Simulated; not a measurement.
**Magnetoresistance across the layers: Pt(100) / 2 Fe(100) / 1 Pt(100) / 2 Fe(100) / Pt(100)**

Wanted: ballistic GMR of Pt(100) / 2 Fe(100) / 1 Pt(100) / 2 Fe(100) / Pt(100) and its neighbours in thickness.

Method: plane-wave DFT, PBE, PAW files, collinear spin; ballistic transport by layer matching (Landauer), zero bias; PAW set soft_1.

In doubt: warnings of the run leave room for a lower electronic state, so energies may not be the lowest and differences between runs may mislead.

## Step 1: The starting structure

The cell holds 14 atoms: 10 Pt and 4 Fe. Cell: a = 2.773 Å, b = 2.773 Å, c = 25.735 Å, α = 90.0°, β = 90.0°, γ = 90.0°. It derives from Pt and Fe. Regions: lead, 9 atoms (9 Pt); films, 5 atoms (4 Fe and 1 Pt). The structure is stacked along c, and the current runs across the ab planes.

## Step 2: Parallel, 1-layer spacer

Two magnetic films with parallel starting moments sit in the lead. A narrow smearing and a dense mesh are used since the coupling energy is a small difference of large numbers. Energies from -0.27 to 0.27 eV in steps of 0.036 eV cover the slope of the Fermi function at 300 K, so the program can form a conductance.

input.yaml

```yaml
crystal:
  lattice:
    - [2.7731313745, 0.0, 0.0]
    - [0.0, 2.7731313745, 0.0]
    - [0.0, 0.0, 25.7345479708]
  atoms:
    - { symbol: Pt, position: [0.0, 0.0, 0.0380985903] }
    - { symbol: Pt, position: [0.5, 0.5, 0.1142957709] }
    - { symbol: Pt, position: [0.0, 0.0, 0.1904929516] }
    - { symbol: Pt, position: [0.5, 0.5, 0.2666901322] }
    - { symbol: Fe, position: [0.0, 0.0, 0.3345422467], spin: 3.0 }
    - { symbol: Fe, position: [0.5, 0.5, 0.3940492952], spin: 3.0 }
    - { symbol: Pt, position: [0.0, 0.0, 0.4619014097] }
    - { symbol: Fe, position: [0.5, 0.5, 0.5297535242], spin: 3.0 }
    - { symbol: Fe, position: [0.0, 0.0, 0.5892605727], spin: 3.0 }
    - { symbol: Pt, position: [0.5, 0.5, 0.6571126872] }
    - { symbol: Pt, position: [0.0, 0.0, 0.7333098678] }
    - { symbol: Pt, position: [0.5, 0.5, 0.8095070484] }
    - { symbol: Pt, position: [0.0, 0.0, 0.8857042291] }
    - { symbol: Pt, position: [0.5, 0.5, 0.9619014097] }
magnetization:
  spin_polarized: true
kpoints:
  mp_grid: { grid: [15, 15, 1] }
hamiltonian:
  xc: pbe
  pseudopotentials: { kind: paw, paw: { folder: soft_1 } }
scf:
  occupations: { method: fermi_dirac, width: 0.05 }
output:
  transmission:
    leads: [[0, 1]]
    kmesh: [22, 22]
    e_range: [-0.27, 0.27]
    de: 0.036
  write_potential: true
  write_density: true
  volumetric_format: npy
```

Launch:

```sh
$ dft run input.yaml --threads 8 --pin off --max-ram 15360MiB --backend cpu --events-out ev --progress --plain --runs-dir out
```

Numbers of over 12 decimals in the logs are rounded to 6 here.

Output:

```text
Engine: dft, x86_64-unknown-linux-gnu
Pseudopotentials: kind: paw
Pseudopotential: Pt, paw, valence charge 18, recommended cutoff 420 eV (normal), soft_1/Pt.paw
Pseudopotential: Fe, paw, valence charge 16, recommended cutoff 420 eV (normal), soft_1/Fe.paw
Functional definition: PBE
  parameter kappa = 0.804
  parameter beta = 0.066725
  exchange = pbe_x(kappa = kappa, mu = beta*pi^2/3)
  correlation = pbe_c(beta = beta)
Crystal: 14 atoms, lattice volume = 197.905 Å³
Basis set: ecut = 420 eV, 3939 PW (Γ)
Bands: 154, of which v1, the nominal top of the filled ones, is band 122 counted from 1 (121 counted from 0)
Symmetry: 16 space group operations
Space group: P4/mmm (ITA 123), of the structure as read, at distance tolerance 5.8e-5 Å
Magnetic group: BNS 123.339 (UNI 999), of the structure as read, at distance tolerance 5.8e-5 Å
k-points: 36 of 225
Non-local potential: Pt, projectors of the file, l = 0: 3, l = 1: 2, l = 2: 2, l = 3: 1
Non-local potential: Fe, projectors of the file, l = 0: 3, l = 1: 2, l = 2: 3, l = 3: 1
PAW form: soft (Blöchl's): semilocal exchange-correlation on the pseudo side does not see the compensation charge
PAW one-centre angular grid: Pt, 590 points (default); XC on 64 Gauss nodes
PAW one-centre angular grid: Fe, 590 points (default); XC on 64 Gauss nodes
Initial density: superposition of atomic densities (chi_scale 0.1, normalization cell)
Starting moments: Σ|m| = 12 μB on 4 of 14 sites
Initial wavefunctions: pseudopotential atomic-orbital guess
Functional: x = pbe(κ = 0.804, μ = 0.219515), c = pbe(β = 0.066725)
SCF iter   1: F=—  HF=-143171.445307 eV  |F-HF|=—  |Δ(HF+E_count)|=         —  Δρ=7.56e-2 (↑5.69e-2 ↓7.56e-2)  dr2=5.12e2  dr2_m=1.46e0  M=9.075 μB ∫|m|=9.496 μB  β_m=0.30  ethr=3.10e-3  ⟨swp⟩=4.8  Hψ=34112  notcnv=0  defer=474
Mixer restart at iter 1: flushing history
preconditioner: auto → Kerker (q_TF=auto, 2.825 Å⁻¹)  [metal: Δε(μ)=0.003 eV  Ē_g=8.418 eV  σ=0.050 eV  W_gap=0.01  n_scr=74 (ndim 8)  ℏωp=30.3 eV  f_vac=0.000  D(μ)=18.81/eV (n_scr^D=232)]
spin=Collinear: Kerker preconditioning applied to the charge; magnetization (m = ρ↑ − ρ↓) channel mixes plain (no charge-response kernel on spin).
SCF iter   2: F=—  HF=-143171.237647 eV  |F-HF|=—  |Δ(HF+E_count)|=   2.08e-1  Δρ=4.47e-2 (↑3.41e-2 ↓4.47e-2)  dr2=1.95e2  dr2_m=4.03e-1  M=9.592 μB ∫|m|=10.124 μB  β_m=0.50  ethr=3.10e-3  ⟨swp⟩=2.1  Hψ=16699  notcnv=0  defer=1139
SCF iter   3: F=—  HF=-143170.174556 eV  |F-HF|=—  |Δ(HF+E_count)|=    1.06e0  Δρ=2.53e-2 (↑2.53e-2 ↓1.79e-2)  dr2=1.35e2  dr2_m=1.52e-1  M=10.676 μB ∫|m|=11.209 μB  β_m=0.46  ethr=3.10e-3  ⟨swp⟩=2.1  Hψ=17754  notcnv=0  defer=1205
SCF iter   4: F=—  HF=-143169.558265 eV  |F-HF|=—  |Δ(HF+E_count)|=   6.16e-1  Δρ=1.73e-2 (↑1.73e-2 ↓1.30e-2)  dr2=2.03e1  dr2_m=2.56e-1  M=11.082 μB ∫|m|=11.667 μB  β_m=0.62  ethr=3.10e-3  ⟨swp⟩=1.9  Hψ=13368  notcnv=0  defer=1230
SCF iter   5: F=—  HF=-143169.655904 eV  |F-HF|=—  |Δ(HF+E_count)|=   9.76e-2  Δρ=2.48e-2 (↑1.95e-2 ↓2.48e-2)  dr2=2.01e1  dr2_m=1.55e-1  M=12.169 μB ∫|m|=12.659 μB  β_m=0.49  ethr=3.10e-3  ⟨swp⟩=2.0  Hψ=11860  notcnv=0  defer=1247
SCF iter   6: F=—  HF=-143169.475444 eV  |F-HF|=—  |Δ(HF+E_count)|=   1.80e-1  Δρ=8.98e-3 (↑4.10e-3 ↓8.98e-3)  dr2=5.45e-1  dr2_m=6.28e-2  M=12.239 μB ∫|m|=12.751 μB  β_m=0.74  ethr=3.10e-3  ⟨swp⟩=2.0  Hψ=13509  notcnv=0  defer=1265
SCF iter   7: F=—  HF=-143169.512720 eV  |F-HF|=—  |Δ(HF+E_count)|=   3.73e-2  Δρ=5.68e-3 (↑4.09e-3 ↓5.68e-3)  dr2=1.55e0  dr2_m=4.45e-3  M=12.419 μB ∫|m|=12.891 μB  β_m=0.74  ethr=2.23e-4  ⟨swp⟩=2.0  Hψ=11875  notcnv=0  defer=1266
SCF iter   8: F=—  HF=-143169.472256 eV  |F-HF|=—  |Δ(HF+E_count)|=   4.05e-2  Δρ=3.25e-3 (↑1.91e-3 ↓3.25e-3)  dr2=8.83e-2  dr2_m=2.61e-3  M=12.380 μB ∫|m|=12.856 μB  β_m=0.64  ethr=2.23e-4  ⟨swp⟩=2.0  Hψ=13146  notcnv=0  defer=1265
SCF iter   9: F=—  HF=-143169.482093 eV  |F-HF|=—  |Δ(HF+E_count)|=         —  Δρ=9.12e-4 (↑4.81e-4 ↓9.12e-4)  dr2=6.29e-3  dr2_m=5.81e-4  M=12.393 μB ∫|m|=12.863 μB  β_m=0.64  ethr=3.62e-5  ⟨swp⟩=2.1  Hψ=14130  notcnv=0  defer=1246
[...]
SCF iter  11: F=—  HF=-143169.483375 eV  |F-HF|=—  |Δ(HF+E_count)|=   1.41e-5  Δρ=2.62e-4 (↑9.94e-5 ↓2.62e-4)  dr2=5.48e-4  dr2_m=3.91e-5  M=12.433 μB ∫|m|=12.907 μB  β_m=0.91  ethr=1.29e-6  ⟨swp⟩=1.4  Hψ=11300  notcnv=0  defer=1246
SCF iter  12: F=—  HF=-143169.483447 eV  |F-HF|=—  |Δ(HF+E_count)|=   7.22e-5  Δρ=8.45e-5 (↑5.76e-5 ↓8.45e-5)  dr2=1.25e-4  dr2_m=1.41e-6  M=12.435 μB ∫|m|=12.910 μB  β_m=0.78  ethr=2.25e-7  ⟨swp⟩=2.0  Hψ=13241  notcnv=0  defer=1246
SCF iter  13: F=—  HF=-143169.483444 eV  |F-HF|=—  |Δ(HF+E_count)|=   2.64e-6  Δρ=4.08e-5 (↑4.08e-5 ↓3.19e-5)  dr2=3.90e-5  dr2_m=3.67e-7  M=12.438 μB ∫|m|=12.912 μB  β_m=0.70  ethr=5.11e-8  ⟨swp⟩=2.0  Hψ=13117  notcnv=0  defer=1246
SCF iter  14: F=—  HF=-143169.483445 eV  |F-HF|=—  |Δ(HF+E_count)|=   4.19e-7  Δρ=3.05e-5 (↑2.52e-5 ↓3.05e-5)  dr2=4.12e-5  dr2_m=1.62e-7  M=12.438 μB ∫|m|=12.913 μB  β_m=0.81  ethr=1.60e-8  ⟨swp⟩=1.0  Hψ=11088  notcnv=0  defer=1246
SCF iter  15: F=—  HF=-143169.483445 eV  |F-HF|=—  |Δ(HF+E_count)|=   4.61e-8  Δρ=2.62e-5 (↑1.52e-5 ↓2.62e-5)  dr2=1.60e-5  dr2_m=1.40e-7  M=12.438 μB ∫|m|=12.913 μB  β_m=0.66  ethr=1.60e-8  ⟨swp⟩=1.0  Hψ=11088  notcnv=0  defer=1246
SCF iter  16: F=—  HF=-143169.483444 eV  |F-HF|=—  |Δ(HF+E_count)|=   4.35e-7  Δρ=1.26e-5 (↑6.60e-6 ↓1.26e-5)  dr2=1.76e-6  dr2_m=3.96e-8  M=12.438 μB ∫|m|=12.913 μB  β_m=0.57  ethr=6.55e-9  ⟨swp⟩=1.4  Hψ=11181  notcnv=0  defer=1246
SCF iter  17: F=—  HF=-143169.483444 eV  |F-HF|=—  |Δ(HF+E_count)|=   9.81e-9  Δρ=3.05e-6 (↑1.97e-6 ↓3.05e-6)  dr2=5.40e-8  dr2_m=4.60e-9  M=12.438 μB ∫|m|=12.913 μB  β_m=0.78  ethr=7.21e-10  ⟨swp⟩=2.0  Hψ=13262  notcnv=0  defer=1246
SCF iter  18: F=—  HF=-143169.483444 eV  |F-HF|=—  |Δ(HF+E_count)|=   1.97e-8  Δρ=1.54e-6 (↑1.54e-6 ↓8.23e-7)  dr2=2.40e-8  dr2_m=1.15e-9  M=12.438 μB ∫|m|=12.913 μB  β_m=0.83  ethr=2.21e-11  ⟨swp⟩=2.0  Hψ=15687  notcnv=0  defer=1246
SCF iter  19: F=—  HF=-143169.483444 eV  |F-HF|=—  |Δ(HF+E_count)|=   4.39e-9  Δρ=3.31e-6 (↑1.19e-6 ↓3.31e-6)  dr2=1.88e-7  dr2_m=2.74e-9  M=12.438 μB ∫|m|=12.913 μB  β_m=0.91  ethr=9.85e-12  ⟨swp⟩=1.0  Hψ=11088  notcnv=0  defer=1246
SCF iter  20: F=-143169.483444 eV  HF=-143169.483444 eV  |F-HF|=2.84e-8  |Δ(HF+E_count)|=   2.18e-9  Δρ=9.00e-7 (↑3.77e-7 ↓9.00e-7)  dr2=2.85e-8  dr2_m=1.88e-10  M=12.438 μB ∫|m|=12.913 μB  ethr=9.85e-12  ⟨swp⟩=8.0  Hψ=39865  notcnv=0
SCF 1 converged in 20 iterations: F = -143169.483444 eV  dr2 = 2.85e-8
  greatest PAW one-centre occupation: 1.001 electrons in one spin orbital (limit 2), on the Fe atom at site 7 (counted from 0), in its partial waves of l = 1
WARN: an SCF from antiferromagnetic starting moments (0.00, 0.00, 0.00, 0.00, -3.00, -3.00, 0.00, 3.00, 3.00, 0.00, 0.00, 0.00, 0.00, 0.00 Bohr magnetons, atom by atom) was not made, by what the run has read of turns of its moments that order reads lower: the deck asks for what bars it, or types moments that do (magnetization.spin_polarized, in the input reference, names some of the keys), or the run goes by scf.lower_state_search: light, the default, which as a rule tries one only behind a close that has lost an order of both signs, or on which an open d or half-filled 4f shell of a PAW file has lost a moment that was set nearer to Hund's than to what is left; [rest of the remark cut]
transmission: 675 of 6708 steps passed
transmission: 1345 of 6708 steps passed
[...]
transmission: 6708 of 6708 steps passed
SCF converged after 20 iterations
Magnetization: 12.4381 μB (128.2191 up, 115.7809 down)
Absolute magnetization: 12.9148 μB (∫|ρ↑−ρ↓|, with the PAW one-centre terms)
Spin contamination: 0.6548 ħ² per cell (⟨S²⟩ above its minimum at these occupations)
Per-site moments (μB) at R_I (Å): [(0.010575, 1.143917), (0.031802, 1.143917), (0.073889, 1.143917), (0.313338, 1.083089), (2.791624, 1.026311), (2.791075, 1.026311), (0.440798, 1.083089), (2.791075, 1.026311), (2.791624, 1.026311), (0.313338, 1.083089), (0.073889, 1.143917), (0.031802, 1.143917), (0.010575, 1.143917), (0.014676, 1.143917)]
Free energy (F): -143169.483444 eV
Harris-Foulkes:  -143169.483444 eV  (|F-HF|=2.84e-8)
Internal energy: -143169.315231 eV  (E = F + TS)
E sigma→0 (E₀):  -143169.399338 eV
Entropy (-TS):   -0.168213 eV (-12.015 meV/atom)
Fermi energy:    22.186586 eV
--- Per-component energies (eV) ---
  E_band       = -2149.001944
  E_kinetic    = 7289.941168
  E_local      = -24111.422285  (includes V_loc(G=0)·N_el)
  E_nonlocal   = 3204.341880
  E_hartree    = 9617.475487
  E_xc         = -2767.745650
  E_vxc        = -3285.016959  (∫ρ·V_xc dr)
  E_paw        = -100370.615348  (= ΣΔE_a)
  E_vpaw       = -4481.813946  (= ΣTr[D̂ρ^β])
  E_aug_tail   = 0.006745  (compensation charges beyond the density's cutoff)
  E_ewald      = -36031.297229
  E_smearing   = -0.168213  (= −TS)
  E_closure    = 0.000000  (closes the sum)
  Σ components = -143169.483444   (vs F -143169.483444, Δ=0.00e0)
--- Band table (eV; the first three rows and the last of 72) ---
  k-point 0 ↑: bands = [... 118 lower, 21.1341, 21.1341, 21.1710, 21.2290, 21.2290, 21.2648, 21.3236, 21.4772, ... 28 higher]
  k-point 1 ↑: bands = [... 118 lower, 20.9194, 20.9481, 20.9618, 20.9727, 21.3038, 21.3269, 21.3585, 21.3597, ... 28 higher]
  k-point 2 ↑: bands = [... 118 lower, 20.6285, 20.6899, 21.0264, 21.0520, 21.0933, 21.1384, 21.1722, 21.5157, ... 28 higher]
  k-point 35 ↓: bands = [... 118 lower, 23.6944, 23.7183, 23.8398, 23.8598, 23.8618, 23.9526, 24.1185, 24.1375, ... 28 higher]
--- Transmission ---
  basis      : 69 plane waves across, 43 finite elements along
  points     : 78, standing for a mesh of 22 x 22
  filling    : by the input's occupations and mesh, since the crystals that have channels conduct as metals do. If one of these is a semiconductor, that mesh has misplaced its level
  energies   : 16 from -0.270000 to 0.270000 eV about the Fermi level, 0.036000 eV apart; the leads are filled to 0.000000 eV, and channels, transmission and decay are at 0.018000 eV
  crystal 0  : Pt1, at the sites [0, 1], period 1.9609 Å, over 17.65 Å; its Hamiltonian steps by up to 10.4 meV
    offset         : up to 0.0000 Å between an atom of the period and one for which it stands
    filled         : 17.7 meV over the level at which it is neutral
    channels       : 1.935950e0 up, 1.969008e0 down
    conductance    : 2.0607e15 S/m² at 300 K; may be off by some 0.0 % by where its bands' edges are placed, 7.5 % from the k-mesh, 3.5 % from the distance to neutral
    slowest decay  : 0.0068 /Å at (0.4545, 0.0909)
  junction   : crystal 0 to crystal 0, -0.70 to 23.08 Å
    transmission   : 6.627435e-1 up, 4.740393e-1 down
    conductance    : 5.7106e14 S/m² at 300 K (5.9172e14 on every other point, 5.7300e14 on every other energy)
    error estimate : 0.3 % from the energy spacing and 0.5 % from band edges of the leads and from resonances (wavevectors taken as independent; lower de), 6.3 % from the k-mesh, 81.4 % from the steps of its leads' Hamiltonians or their offsets (lay more layers), 0.8 % from the distance to neutral
    resistance     : 1.2387e-3 Ω µm² beyond half of each lead's own
```

Wall time 2.7 min (8 threads of Intel Xeon at 2.70GHz, shared host); peak memory 2.4 GiB.

This step gave:

| Quantity | Value |
| --- | --- |
| free energy | -143169.4834 eV |
| energy at zero smearing | -143169.3993 eV |
| Fermi energy | 22.19 eV |
| magnetization | 12.44 μB |
| absolute magnetization | 12.91 μB |
| cell area | 7.690 Å² |
| step of the lead's potential | 10.4 meV |
| ballistic conductance of the lead | 2.06e15 S/m² |
| estimated errors of the lead's conductance | 0, 7.5, 3.5 % (band edges, k-mesh, distance from neutral) |
| lead conductance per cell | 2.045 G₀ |
| conductance of the junction | 5.71e14 S/m² |
| junction conductance per cell | 0.5668 G₀ |
| estimated errors of the junction's conductance | 0.3, 0.5, 6.3, 81.4, 0.8 % (energy step, band edges, k-mesh, leads' steps, distance from neutral) |
| area resistance that the stack adds (contact term taken off, spin by spin) | 1.239 fΩ m² |

Per spin. Table of transmission, zone mean by energy, zero at the Fermi level:

```csv
energy (eV),T up,T down
-0.270,0.841,0.536
-0.234,0.804,0.549
-0.198,0.793,0.556
-0.162,0.768,0.493
-0.126,0.753,0.485
-0.090,0.745,0.449
-0.054,0.687,0.482
-0.018,0.678,0.455
0.018,0.663,0.474
0.054,0.654,0.462
0.090,0.658,0.420
0.126,0.652,0.372
0.162,0.649,0.350
0.198,0.650,0.332
0.234,0.672,0.327
0.270,0.681,0.350
```

Per spin. Open channels, zone mean against energy, zero at the Fermi level:

| energy (eV) | lead up | lead down |
| --- | --- | --- |
| -0.270 | 2.46 | 2.43 |
| -0.234 | 2.42 | 2.45 |
| -0.198 | 2.47 | 2.47 |
| -0.162 | 2.52 | 2.49 |
| -0.126 | 2.33 | 2.40 |
| -0.090 | 2.27 | 2.28 |
| -0.054 | 2.27 | 2.34 |
| -0.018 | 2.07 | 2.24 |
| 0.018 | 1.94 | 1.97 |
| 0.054 | 1.78 | 1.87 |
| 0.090 | 1.68 | 1.68 |
| 0.126 | 1.54 | 1.53 |
| 0.162 | 1.46 | 1.42 |
| 0.198 | 1.31 | 1.34 |
| 0.234 | 1.23 | 1.29 |
| 0.270 | 1.26 | 1.23 |

Transmission over k1 and k2. At -0.0180 eV from the Fermi level (the log's summary may quote the solved energy on the other side of it), spin up.

Ten even steps from '0' (0.00) to '9' (1.46):
```
8501000004000400000105
0070110000646000011070
6107776666666666677701
0017776666666666677710
0017766666666666667710
0006666666666666666600
0006666666666666666600
0006666666666666666600
0406666666555666666604
6066666665444566666660
0046666665454566666640
6066666665444566666660
0406666666555666666604
0006666666666666666600
0006666666666666666600
0006666666666666666600
0017766666666666667710
0017776666666666677710
6107776666666666677701
0070110000646000011070
8501000004000400000105
9806000000606000000608
```
Columns: k1 (b1) from -0.5 to 0.455; rows upwards: k2 (b2) from -0.5 to 0.455.

Open channels over k1 and k2. At -0.0180 eV from the Fermi level (the log's summary may quote the solved energy on the other side of it), spin up.

Ten even steps from '0' (0.00) to '9' (4.00):
```
5207799955595559997702
0052770000595000077250
5725555222777222555527
9775555522777225555577
9975555552777255555579
9905555555575555555509
9902555555555555555209
9502255555555555552205
5502225555555555522205
5557775555575555577755
5997777555797555777799
5557775555575555577755
5502225555555555522205
9502255555555555552205
9902555555555555555209
9905555555575555555509
9975555552777255555579
9775555522777225555577
5725555222777222555527
0052770000595000077250
5207799955595559997702
9505999995555599999505
```
Columns: k1 (b1) from -0.5 to 0.455; rows upwards: k2 (b2) from -0.5 to 0.455.

The lead's potential steps by 10 meV from period to period, small in itself. The program estimates the junction's conductance to 6.3 % from the k-mesh, 0.8 % from the leads' distance from neutral and 81 % from their steps; more lead layers would test the latter.

By hand: 1/G − 1/G_lead = 1/0.5711 − 1/2.061 = 1.27 fΩ m² with G in 10¹⁵ S/m².

(Continued in part 2 of 3.)

[Logs are printed without paths, hosts, clocks, repeated set-up lines and the standing remarks that a program may print on its own settings, such as how far it seeks lower states.]

[Hosts, paths, dates, database ids (printed as entryN), source tags and the programs' standing remarks are cut or masked in the printed files.]
